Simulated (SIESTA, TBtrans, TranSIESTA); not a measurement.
# 1,3-propanediamine between two Cu chains: electron transport, part 4 of 5

Wanted: T(E) and the current-voltage curve of 1,3-propanediamine between two Cu chains. The current runs along the third cell vector; the first and last atoms are layers of the leads.

SIESTA 5.4.2, TranSIESTA 5.4.2 and TBtrans 5.4.2; PBEsol, numerical atomic orbitals (SZP), PseudoDojo norm-conserving files converted to PSML; Green functions with half-infinite leads (the session's first sound run).

So far, transmission at the Fermi level: step 4 (transmission at zero bias) 0.0106. Also open channels of the lead: step 4 1.000.

In doubt: a PseudoDojo file used here is known to give poor structures and forces, which bears on pressures, cells, forces and phonons.

**5. Self-consistent junction under bias, bias -0.3 V**

This step: PBEsol, numerical atomic orbitals (SZP), PseudoDojo norm-conserving files converted to PSML; open system by non-equilibrium Green functions (TranSIESTA 5.4.2).

The lower lead's level is set to -0.15 eV and the upper one's to +0.15 eV. The run starts from the density of the voltage before, since a large jump in bias often fails to converge.

Contents of DEV.fdf:

```
SystemLabel DEV
NumberOfAtoms 27
NumberOfSpecies 4
%block ChemicalSpeciesLabel
  1 29 Cu
  2 1 H
  3 7 N
  4 6 C
%endblock ChemicalSpeciesLabel
LatticeConstant 1.0 Ang
%block LatticeVectors
  9.435306 0.000000 0.000000
  0.000000 9.000000 0.000000
  0.000000 0.000000 33.863172
%endblock LatticeVectors
AtomicCoordinatesFormat Ang
%block AtomicCoordinatesAndAtomicSpecies
  4.717653 4.500000 1.150000 1
  4.717653 4.500000 3.450000 1
  4.717653 4.500000 5.750000 1
  4.717653 4.500000 8.050000 1
  4.717653 4.500000 10.350000 1
  4.717653 4.500000 12.650000 1
  3.338071 3.685817 14.463785 2
  3.338067 5.314173 14.463787 2
  3.951644 4.499997 14.464974 3
  5.419219 3.617738 15.660391 2
  5.419215 5.382258 15.660393 2
  4.770064 4.499997 15.673171 4
  3.250003 3.616951 16.931585 2
  3.250000 5.383034 16.931586 2
  3.902105 4.499994 16.931586 4
  4.770065 4.499995 18.190001 4
  5.419217 5.382256 18.202779 2
  5.419218 3.617736 18.202782 2
  3.951644 4.499997 19.398199 3
  3.338069 5.314175 19.399384 2
  3.338069 3.685819 19.399387 2
  4.717653 4.500000 21.213172 1
  4.717653 4.500000 23.513172 1
  4.717653 4.500000 25.813172 1
  4.717653 4.500000 28.113172 1
  4.717653 4.500000 30.413172 1
  4.717653 4.500000 32.713172 1
%endblock AtomicCoordinatesAndAtomicSpecies
XC.Functional GGA
XC.Authors PBEsol
PAO.BasisSize SZP
PAO.EnergyShift 0.01 Ry
PAO.SplitNorm 0.15
Mesh.Cutoff 300 Ry
ElectronicTemperature 300 K
Spin non-polarized
MaxSCFIterations 120
SCF.MustConverge true
SCF.DM.Tolerance 0.002
SCF.H.Tolerance 0.03 eV
TS.SCF.DM.Tolerance 0.0001
TS.SCF.H.Tolerance 3.675e-04 Ry
SCF.Mixer.Method Pulay
SCF.Mixer.Weight 0.1
SCF.Mixer.History 4
WriteMullikenPop 1
%block kgrid.MonkhorstPack
  1 0 0 0.0
  0 1 0 0.0
  0 0 5 0.0
%endblock kgrid.MonkhorstPack
%block TS.Elecs
  Left
  Right
%endblock TS.Elecs
%block TS.Elec.Left
  HS ELEC.TSHS
  DM-init bulk
  chemical-potential Left
  semi-inf-direction -A3
  electrode-position 1
  bulk true
  Eta 0.0001 eV
  Out-of-core true
  tbt.Out-of-core false
%endblock TS.Elec.Left
%block TS.Elec.Right
  HS ELEC.TSHS
  DM-init bulk
  chemical-potential Right
  semi-inf-direction +A3
  electrode-position end -1
  bulk true
  Eta 0.0001 eV
  Out-of-core true
  tbt.Out-of-core false
%endblock TS.Elec.Right
%block TS.ChemPots
  Left
  Right
%endblock TS.ChemPots
%block TS.ChemPot.Left
  mu V/2
  contour.eq
    begin
      C-Left
      T-Left
    end
%endblock TS.ChemPot.Left
%block TS.Contour.C-Left
  part circle
  from -130.0 eV + V/2 to -10 kT + V/2
  points 40
  method g-legendre
%endblock TS.Contour.C-Left
%block TS.Contour.T-Left
  part tail
  from prev to inf
  points 10
  method g-fermi
%endblock TS.Contour.T-Left
%block TS.ChemPot.Right
  mu -V/2
  contour.eq
    begin
      C-Right
      T-Right
    end
%endblock TS.ChemPot.Right
%block TS.Contour.C-Right
  part circle
  from -130.0 eV - V/2 to -10 kT - V/2
  points 40
  method g-legendre
%endblock TS.Contour.C-Right
%block TS.Contour.T-Right
  part tail
  from prev to inf
  points 10
  method g-fermi
%endblock TS.Contour.T-Right
TS.Elecs.Neglect.Principal true
TS.Contours.Eq.Pole 2.5 eV
%block TS.Contours.nEq
  neq
%endblock TS.Contours.nEq
%block TS.Contour.nEq.neq
  part line
  from -|V|/2 - 5 kT to |V|/2 + 5 kT
  delta 0.02 eV
  method mid-rule
%endblock TS.Contour.nEq.neq
SaveElectrostaticPotential true
DM.UseSaveDM true
SolutionMethod transiesta
TS.Voltage -0.3 eV
TS.SCF.dQ.Converge false
TS.Contours.nEq.Eta 0.005 eV
```

Started as:

```sh
$ OMP_NUM_THREADS=1 mpirun -n 2 siesta DEV.fdf > main.scf-0.3.out
```

The log of the run:

```text
[set-up: chosen lines alone; mixer, timer, moment and ruler lines and repeats of a warning are left out throughout]
                           *  WELCOME TO SIESTA  *
reinit: Reading from file DEV.fdf
reinit: System Label: DEV
Semicore shell(s) with  8 electrons included in the valence for Cu
# WARNING: This information might be incomplete!
siesta: System type = chain
initatomlists: Number of atoms, orbitals, and projectors:     27   241   306
redata: Spin configuration                          = none
redata: Mesh Cutoff                                 =   300.0000 Ry
redata: Max. number of SCF Iter                     =      120
Total number of electrons:   260.000000
siesta: k-grid: Number of k-points = 3
ts: Voltage                                         =   -0.3000 Volts
ts: Electronic temperature                          =  300.000000 K
ts: Solution method                                 =    BTD
ts:           >> Electrodes <<
ts: >> Left
ts:   Semi-infinite direction for electrode         = negative wrt. E3
ts:   Chemical shift                                =   -0.150000 eV
ts:   Electronic temperature                        =  300.000000 K
ts:   Bulk H, S in electrode region                 =    T
ts: >> Right
ts:   Semi-infinite direction for electrode         = positive wrt. E3
ts:   Chemical shift                                =    0.150000 eV
ts:   Electronic temperature                        =  300.000000 K
ts:   Bulk H, S in electrode region                 =    T
ts:            >> Residual contour <<
ts:    Number of poles                              =   16
ts:    Number of poles                              =   16
ts:          >> Equilibrium contour <<
ts:         >> non-Equilibrium contour <<
 Left principal cell is perfect!
 Right principal cell is perfect!
Attempting to read DM, EDM from TSDE file... Succeeded...
                     *  WELCOME TO TRANSIESTA  *
InitMesh: MESH = 100 x 96 x 360 = 3456000
InitMesh: Mesh cutoff (required, used) =   300.000   310.449 Ry
[...]
transiesta: Charge distribution, target =    260.00000
Total charge                  [Q]  :    259.83163
Device                        [D]  :    107.35089
Left                          [E1] :    75.63793
Left                 / device [C1] :     0.42140
Right                         [E2] :    75.63793
Right                / device [C2] :     0.42141
Other                         [O]  :      0.36207
Excess charge                [dQ]  : -1.68371E-01
ts-q:         D        E1        C1        E2        C2         dQ
ts-q:   107.126    75.638     0.404    75.638     0.441 -0.391E+00
[...]
iscf     Eharris(eV)        E_KS(eV)     FreeEng(eV)     dDmax    Ef(eV) dHmax(eV)
ts-scf:    1   -74764.003912   -74768.076983   -74768.076983  0.144499 -3.050874  9.269823
ts-q:   103.533    75.638     0.507    75.638     0.391 -0.393E+01
ts-scf:    2   -74101.787237   -74558.450504   -74558.450504  1.572391 -3.050874117.996731
ts-q:   108.024    75.638     0.494    75.638     0.443  0.599E+00
ts-scf:    3   -74769.030695   -74771.276009   -74771.276009  1.572507 -3.050874  9.212976
ts-q:   107.752    75.638     0.440    75.638     0.436  0.266E+00
ts-scf:    4   -74770.185542   -74770.896971   -74770.896971  0.070533 -3.050874  5.157244
ts-q:   107.565    75.638     0.417    75.638     0.430  0.507E-01
ts-scf:    5   -74769.797394   -74770.474771   -74770.474771  0.035605 -3.050874  3.590054
ts-q:   107.521    75.638     0.425    75.638     0.424  0.787E-02
ts-scf:    6   -74770.506895   -74770.508034   -74770.508034  0.020258 -3.050874  3.109327
ts-q:   101.577    75.638     0.423    75.638     0.405 -0.596E+01
ts-scf:    7   -73690.272803   -74427.071727   -74427.071727  1.927469 -3.050874152.982362
ts-q:   100.983    75.638     0.441    75.638     0.405 -0.653E+01
ts-scf:    8   -74251.803982   -74345.039883   -74345.039883  0.220706 -3.050874171.017400
ts-q:   107.284    75.638     0.421    75.638     0.414 -0.243E+00
ts-scf:    9   -74799.197622   -74769.872374   -74769.872374  1.966970 -3.050874  1.683390
ts-q:   107.226    75.638     0.418    75.638     0.414 -0.304E+00
ts-scf:   10   -74769.440780   -74769.697139   -74769.697139  0.023051 -3.050874  2.178249
ts-q:   107.267    75.638     0.423    75.638     0.418 -0.255E+00
ts-scf:   11   -74770.282647   -74769.969099   -74769.969099  0.011331 -3.050874  1.966594
ts-q:   107.313    75.638     0.423    75.638     0.419 -0.207E+00
ts-scf:   12   -74770.291351   -74770.115244   -74770.115244  0.019467 -3.050874  1.108633
ts-q:   107.340    75.638     0.421    75.638     0.422 -0.179E+00
ts-scf:   13   -74770.321075   -74770.210412   -74770.210412  0.019942 -3.050874  0.291341
ts-q:   107.354    75.638     0.421    75.638     0.423 -0.164E+00
ts-scf:   14   -74770.307965   -74770.253456   -74770.253456  0.005493 -3.050874  0.114448
ts-q:   107.356    75.638     0.421    75.638     0.423 -0.163E+00
ts-scf:   15   -74770.262350   -74770.257245   -74770.257245  0.001198 -3.050874  0.094158
ts-q:   107.355    75.638     0.421    75.638     0.422 -0.164E+00
ts-scf:   16   -74770.239445   -74770.248896   -74770.248896  0.001094 -3.050874  0.054700
ts-q:   107.353    75.638     0.421    75.638     0.422 -0.167E+00
ts-scf:   17   -74770.231808   -74770.241200   -74770.241200  0.000996 -3.050874  0.023668
ts-q:   107.352    75.638     0.421    75.638     0.422 -0.167E+00
ts-scf:   18   -74770.234159   -74770.238068   -74770.238068  0.000449 -3.050874  0.023460
ts-q:   107.351    75.638     0.421    75.638     0.422 -0.168E+00
ts-scf:   19   -74770.234022   -74770.236225   -74770.236225  0.000495 -3.050874  0.007749
ts-q:   107.351    75.638     0.421    75.638     0.422 -0.168E+00
ts-scf:   20   -74770.233015   -74770.234792   -74770.234792  0.000232 -3.050874  0.006832
ts-q:   107.351    75.638     0.421    75.638     0.422 -0.168E+00
ts-scf:   21   -74770.236729   -74770.235613   -74770.235613  0.000159 -3.050874  0.006144
ts-q:   107.351    75.638     0.421    75.638     0.422 -0.168E+00
ts-scf:   22   -74770.232394   -74770.234124   -74770.234124  0.000176 -3.050874  0.001052
ts-q:   107.351    75.638     0.421    75.638     0.422 -0.168E+00
ts-scf:   23   -74770.234378   -74770.234227   -74770.234227  0.000012 -3.050874  0.000727
SCF Convergence by DM+H criterion
max |DM_out - DM_in|         :     0.0000123407
max |H_out - H_in|      (eV) :     0.0007272449
     Q(TS) - Q(dev)          :    -0.1682000355
SCF cycle converged after 23 iterations
[...]
siesta: E_KS(eV) =           -63002.5719
[...]
Max    2.911754    constrained
[...]
Max    2.911754    constrained
[...]
transiesta: Charge distribution, target =    260.00000
Total charge                  [Q]  :    259.83180
Device                        [D]  :    107.35106
Left                          [E1] :    75.63793
Left                 / device [C1] :     0.42126
Right                         [E2] :    75.63793
Right                / device [C2] :     0.42155
Other                         [O]  :      0.36207
Excess charge                [dQ]  : -1.68200E-01
[...]
siesta: Final energy (eV):
siesta:  Band Struct. =   -8853.352762
siesta:       Kinetic =   29453.931563
siesta:       Hartree =   55550.710140
siesta:         Edftu =       0.000000
siesta:       Eso     =       0.000000
siesta:    Ext. field =       0.000000
siesta:         Exch. =   -7542.726515
siesta:         Corr. =    -443.971289
siesta:     Bulk bias =       0.000000
siesta:   Exch.-corr. =   -7986.697805
siesta:  Ion-electron = -141068.906806
siesta:       Ion-ion =    1048.391049
siesta:       Ekinion =       0.000000
siesta: D3 dispersion =       0.000000
siesta:         Total =  -63002.571858
ts:         E-dN  =       0.941911
ts:     Band Stru =   -3285.775387
ts:       Kinetic =   10377.496563
ts:      Ion-elec = -133760.134174
ts:         Total =  -74770.234227
siesta:         Fermi =      -3.050874
siesta: Atomic forces (eV/Ang):
siesta:      1   -0.000022   -0.000000    0.161658
siesta:      2   -0.000097   -0.000000    0.029726
siesta:      3   -0.013101   -0.000000    0.519418
siesta:      4    0.106907    0.000000   -0.449942
siesta:      5   -0.137959   -0.000001   -0.230021
siesta:      6   -0.335724   -0.000001   -0.664112
siesta:      7   -1.499033   -1.996100   -0.019988
siesta:      8   -1.499066    1.996123   -0.019980
siesta:      9    2.900516   -0.000026   -1.950477
siesta:     10    1.267650   -1.736316   -0.072199
siesta:     11    1.267662    1.736347   -0.072192
siesta:     12   -2.021532   -0.000028    0.840591
siesta:     13   -1.186743   -1.711950    0.001071
siesta:     14   -1.186763    1.711967    0.001076
siesta:     15    2.296214   -0.000020   -0.018029
siesta:     16   -2.024587    0.000038   -0.824569
siesta:     17    1.269056    1.738749    0.077928
siesta:     18    1.269078   -1.738780    0.077932
siesta:     19    2.911754    0.000002    1.901362
siesta:     20   -1.499282    2.011720    0.037584
siesta:     21   -1.499282   -2.011721    0.037591
siesta:     22   -0.341545   -0.000002    0.696600
siesta:     23   -0.132991   -0.000001    0.240218
siesta:     24    0.105222    0.000000    0.287190
siesta:     25   -0.012905   -0.000000   -0.550725
siesta:     26   -0.000088   -0.000000   -0.033004
siesta:     27   -0.000022   -0.000000    0.103123
siesta: ----------------------------------------
siesta:    Tot    0.003316    0.000000    0.107829
[...]
WARNING: BASIS_ENTHALPY and BASIS_HARRIS_ENTHALPY files are deprecated. They will be removed in future releases.
[...]
Mulliken Atomic Populations:
Atom #   charge [q] valence [e]  Species
     1    -0.000000   19.000000  Cu
     2     0.000000   19.000000  Cu
     3    -0.003521   19.003521  Cu
     4    -0.026073   19.026073  Cu
     5    -0.152937   19.152937  Cu
     6     0.235896   18.764104  Cu
     7     0.245440    0.754560  H
     8     0.245441    0.754559  H
     9    -0.538642    5.538642  N
    10     0.185699    0.814301  H
    11     0.185699    0.814301  H
    12    -0.285013    4.285013  C
    13     0.165471    0.834529  H
    14     0.165471    0.834529  H
    15    -0.322269    4.322269  C
    16    -0.285510    4.285510  C
    17     0.185238    0.814762  H
    18     0.185238    0.814762  H
    19    -0.538537    5.538537  N
    20     0.243863    0.756137  H
    21     0.243862    0.756138  H
    22     0.226938   18.773062  Cu
    23    -0.163812   19.163812  Cu
    24    -0.026095   19.026095  Cu
    25    -0.003647   19.003647  Cu
    26    -0.000000   19.000000  Cu
    27     0.000000   19.000000  Cu
--------------------
 Total     0.168200
[...]
dhscf: Vacuum level (max, mean) =    0.181182   -0.669519 eV
[...]
Job completed
Job completed
```

Wall time 35 s (2 MPI ranks of Arm Neoverse V2, shared host); peak memory 0.79 GiB.

Electrostatic, mean over the points within 1.5 Å of the atoms' projections. The potential energy less that at 0 V, bias -0.3 V by z:

| z (Å) | potential energy less that at 0 V, bias -0.3 V (eV) |
| --- | --- |
| 0 | -0.150 |
| 2 | -0.146 |
| 4 | -0.143 |
| 6 | -0.141 |
| 8 | -0.143 |
| 10 | -0.137 |
| 12 | -0.129 |
| 14 | -0.0815 |
| 16 | -0.0250 |
| 18 | 0.0314 |
| 20 | 0.0872 |
| 22 | 0.132 |
| 24 | 0.138 |
| 26 | 0.143 |
| 28 | 0.142 |
| 30 | 0.144 |
| 32 | 0.147 |

The open region is not held to a fixed charge; it ends 0.17 electron under neutrality, which is much: levels can be shifted.

**6. Transmission and current under bias, bias -0.3 V**

This step: PBEsol, numerical atomic orbitals (SZP), PseudoDojo norm-conserving files converted to PSML; open system by non-equilibrium Green functions (TBtrans 5.4.2).

The transmission is formed anew from the Hamiltonian under bias, and the current is its integral weighted by the difference of the leads' Fermi functions.

Contents of TBT.fdf:

```
TS.Voltage -0.3 eV
%block TBT.k
  1 0 0 0.0
  0 1 0 0.0
  0 0 1 0.0
%endblock TBT.k
%block TBT.Contour.line
  from -2.0125 eV to 2.0125 eV
  delta 0.025 eV
  method mid-rule
%endblock TBT.Contour.line
TBT.T.Bulk true
TBT.DOS.Gf true
TBT.T.Eig 3
TBT.Elecs.Eta 0.0001 eV
TBT.DOS.A true
TBT.Current.Orb true
%include DEV.fdf
```

Started as:

```sh
$ OMP_NUM_THREADS=1 mpirun -n 2 tbtrans TBT.fdf > main.tbt-0.3.out
```

The log of the run:

```text
[set-up: chosen lines alone; mixer, timer, moment and ruler lines and repeats of a warning are left out throughout]
                           *  WELCOME TO TBtrans  *
reinit: Reading from file TBT.fdf
reinit: System Label: DEV
tbt: Number of transport k-points = 1
tbt: Electronic temperature (reference)             =  300.0000 K
tbt: Voltage                                        =   -0.3000 Volts
tbt:           >> Electrodes <<
tbt: >> Left
tbt:   Chemical shift                               =   -0.150000 eV
tbt:   Electronic temperature                       =  300.000000 K
tbt:   Electrode self-energy imaginary Eta          =  0.1000E-03 eV
tbt: >> Right
tbt:   Chemical shift                               =    0.150000 eV
tbt:   Electronic temperature                       =  300.000000 K
tbt:   Electrode self-energy imaginary Eta          =  0.1000E-03 eV
ts:              >> TBtrans contour <<
 Left principal cell is perfect!
 Right principal cell is perfect!
Region (19): [A]-device
  [ 5 -- 23 ]
  [ 1 -- 4 ]
  [ 5 -- 6 ]
  [ 24 -- 27 ]
  [ 22 -- 23 ]
Region (4): [TRI] device region
tbt: [memory] sum of electrode and sparse: 948.363 kB
tbt: Estimated file size of DEV.TBT.nc: 8.060 MB
[...]
Currents (ensure entire Fermi function window):
Left -> Right, V [V] / I [A]: -.300000     V / -.103754E-06 A
Left -> Right, V [V] / P [W]: -.300000     V / -.136162E-07 W
```

Wall time 2 s (2 MPI ranks); peak memory 0.23 GiB.

This step gave:

| Property | Result |
| --- | --- |
| transmission at the Fermi level | 0.009078 |
| current | -2.08e-7 A, both spins |

One spin; bias -0.3 V. Transmission against energy, zero at the mean Fermi level:

| energy (eV) | transmission |
| --- | --- |
| -2.000 | 1.1e-6 |
| -1.900 | 3.0e-4 |
| -1.800 | 0.00616 |
| -1.700 | 1.9e-4 |
| -1.600 | 0.00519 |
| -1.500 | 0.0860 |
| -1.400 | 0.0193 |
| -1.300 | 0.00930 |
| -1.200 | 0.0138 |
| -1.100 | 0.00392 |
| -1.000 | 0.00860 |
| -0.900 | 7.8e-4 |
| -0.800 | 0.00645 |
| -0.700 | 0.00801 |
| -0.600 | 0.00865 |
| -0.500 | 0.00938 |
| -0.400 | 0.0102 |
| -0.300 | 0.0108 |
| -0.200 | 0.0101 |
| -0.100 | 0.0105 |
| 0.000 | 0.00908 |
| 0.100 | 0.00674 |
| 0.200 | 0.00444 |
| 0.300 | 0.00310 |
| 0.400 | 0.00230 |
| 0.500 | 0.00173 |
| 0.600 | 0.00129 |
| 0.700 | 9.3e-4 |
| 0.800 | 6.2e-4 |
| 0.900 | 3.6e-4 |
| 1.000 | 1.5e-4 |
| 1.100 | 2.3e-5 |
| 1.200 | 1.9e-5 |
| 1.300 | 2.4e-4 |
| 1.400 | 9.0e-4 |
| 1.500 | 0.00247 |
| 1.600 | 0.00602 |
| 1.700 | 0.0145 |
| 1.800 | 0.0368 |
| 1.900 | 0.107 |
| 2.000 | 0.364 |

The current is -0.208 μA for both spins, so I/V is 0.00893 G0. TBtrans prints one spin, half of that. By hand: Landauer's sum over the window from -0.15 to 0.15 eV: T at five even points is 0.0117, 0.0101, 0.00908, 0.00769, 0.00570, Simpson's rule gives a mean of 0.00890, and I ≈ 77.48 µS × 0.00890 × -0.3 V = -0.207 μA, with sharp Fermi edges.

**7. Self-consistent junction under bias, bias -0.6 V**

This step: PBEsol, numerical atomic orbitals (SZP), PseudoDojo norm-conserving files converted to PSML; open system by non-equilibrium Green functions (TranSIESTA 5.4.2).

The bias moves on to -0.6 V from the last converged density.

DEV.fdf, as its differences from that of step 5:

```diff
@@ -152,3 +152,3 @@
 SolutionMethod transiesta
-TS.Voltage -0.3 eV
+TS.Voltage -0.6 eV
 TS.SCF.dQ.Converge false
```

Started as:

```sh
$ OMP_NUM_THREADS=1 mpirun -n 2 siesta DEV.fdf > main.scf-0.6.out
```

The log of the run:

```text
[...]
initatomlists: Number of atoms, orbitals, and projectors:     27   241   306
siesta: k-grid: Number of k-points = 3
ts: Voltage                                         =   -0.6000 Volts
Attempting to read DM, EDM from TSDE file... Succeeded...
InitMesh: MESH = 100 x 96 x 360 = 3456000
[...]
iscf     Eharris(eV)        E_KS(eV)     FreeEng(eV)     dDmax    Ef(eV) dHmax(eV)
[...]
ts-scf:   32   -74770.224507   -74770.224520   -74770.224520  0.000101 -3.050874  0.000720
ts-q:   107.351    75.638     0.421    75.638     0.422 -0.168E+00
[...]
ts-q:   107.351    75.638     0.421    75.638     0.422 -0.168E+00
ts-scf:   35   -74770.224629   -74770.224539   -74770.224539  0.000054 -3.050874  0.000721
[...]
SCF Convergence by DM+H criterion
max |DM_out - DM_in|         :     0.0000541182
max |H_out - H_in|      (eV) :     0.0007212840
     Q(TS) - Q(dev)          :    -0.1681475875
SCF cycle converged after 35 iterations
Total charge                  [Q]  :    259.83185
Excess charge                [dQ]  : -1.68148E-01
siesta:         Total =  -63002.562170
siesta:         Fermi =      -3.050874
dhscf: Vacuum level (max, mean) =    0.331846   -0.669075 eV
Job completed
```

Run time: 51 s. Hardware: 2 MPI ranks; peak memory 0.83 GiB.

Electrostatic, mean over the points within 1.5 Å of the atoms' projections. The potential energy less that at 0 V, bias -0.6 V by z:

z (Å), potential energy less that at 0 V, bias -0.6 V (eV) and a bar from the least value:
```
        0     -0.300 
        2     -0.293 
        4     -0.286 #
        6     -0.282 #
        8     -0.285 #
       10     -0.275 #
       12     -0.258 ##
       14     -0.162 #######
       16     -0.048 #############
       18      0.065 ##################
       20      0.176 ########################
       22      0.264 ############################
       24      0.277 #############################
       26      0.286 ##############################
       28      0.283 #############################
       30      0.288 ##############################
       32      0.295 ##############################
```

The open region is not held to a fixed charge; it ends 0.17 electron under neutrality, which is much: levels can be shifted.

(Part 4 of 5 ends here.)

[Logs are printed without paths, hosts, clocks, repeated set-up lines and the standing remarks that a program may print on its own settings, such as how far it seeks lower states.]

[Hosts, paths, dates, database ids (printed as entryN), source tags and the programs' standing remarks are cut or masked in the printed files.]

[The hand estimate by Mott's formula is printed only where it lies within 25 % of the full integral.]
